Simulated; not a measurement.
## SrZrO3 (model cell, started as cubic perovskite with Zr in the octahedra), mode at q = (-0.5, -0.5, -0.5) of 194.6i cm⁻¹, pattern of space group no. 167: energy from the parent against largest atomic shift, fitted and tested on a withheld row

System: SrZrO3 (model cell, started as cubic perovskite with Zr in the octahedra), mode at q = (-0.5, -0.5, -0.5) of 194.6i cm⁻¹, pattern of space group no. 167, 2 Sr, 2 Zr and 6 O in the cell. Cell as run: a = 5.792, b = 5.792, c = 5.792 Å, angles 90.0, 60.0, 60.0°, 10 atoms. From the study “SrZrO3 (model cell, started as cubic perovskite with Zr in the octahedra): following an unstable mode”.

Method: DFT LDA, scalar-relativistic, plane waves, PAW; PAW set soft_1. Settings shared by all rows: cutoff 420 eV. Each path keeps the symmetry of its pattern, so a lower phase may lie along a pattern not tried. The starting cell was built on a prototype and not taken from a measurement, so the phase need not exist.

Computed values, one withheld:

| largest atomic shift (Å) | energy from the parent (meV/atom) |
| --- | --- |
| 0 | 0.00 |
| 0.04 | -1.06 |
| 0.08 | -4.18 |
| 0.14 | -12.23 |
| 0.22 | -27.14 |
| 0.32 | -45.75 |
| 0.45 | ? |
| 0.6 | 18.29 |

Fit the rows given and predict the energy from the parent at largest atomic shift = 0.45 Å.

**Law.** Measured from the parent, where it is zero, the energy is expanded in even powers of the amplitude, as for a mode whose two signs are alike. In symbols, E = c2 u² + c4 u⁴ + c6 u⁶, with energy from the parent in meV/atom.

**Fit.** Least squares on 6 rows gives c2 = -666.254, c4 = 2203.85 and c6 = -588.937.

| largest atomic shift (Å) | computed | fit | computed − fit |
| --- | --- | --- | --- |
| 0.04 | -1.06 | -1.060 | 0.000 |
| 0.08 | -4.18 | -4.174 | -0.006 |
| 0.14 | -12.23 | -12.216 | -0.014 |
| 0.22 | -27.14 | -27.151 | 0.011 |
| 0.32 | -45.75 | -45.748 | -0.002 |
| 0.6 | 18.29 | 18.290 | 0.000 |

The quadratic term is negative, so the parent is unstable along this mode; the fit's minimum lies at u = 0.402 Å, 52.6 meV/atom down.

**Prediction.** At largest atomic shift = 0.45 Å the law predicts -49.435 meV/atom. The computed value is -49.98 meV/atom, 0.545 below the prediction (1.1 % of it). The row lies between fitted rows, so this is an interpolation. The miss is 72 times the rms residual of the fit, 0.008.

Measured cost of this study's runs, whether or not they are used above (LDA, SrZrO3, cutoff 420 eV), all on 4 threads of Intel Xeon 6975P-C (Granite Rapids), shared host:

| run | atoms | k-mesh | q-mesh | runs | wall time |
| --- | --- | --- | --- | --- | --- |
| SCF | 5 | 4×4×4 | – | 1 | 1.1 s |
| cell relaxation | 5 | 6×6×6 | – | 1 | 2.6 s |
| cell relaxation | 5 | 8×8×8 | – | 1 | 1.3 s |
| DFPT phonons | 5 | 8×8×8 | – | 1 | 24 s |
| DFPT phonons | 5 | 8×8×8 | 4×4×4 | 1 | 4.6 min |
| SCF | 10 | 6×6×6 | – | 16 | 1 to 2.5 s each |
| cell relaxation | 10 | 6×6×6 | – | 2 | 3.7 to 14 s each |
| DFPT phonons | 10 | 6×6×6 | – | 1 | 2.4 min |

[Hosts, paths, dates, database ids (printed as entryN), source tags and the programs' standing remarks are cut or masked in the printed files.]
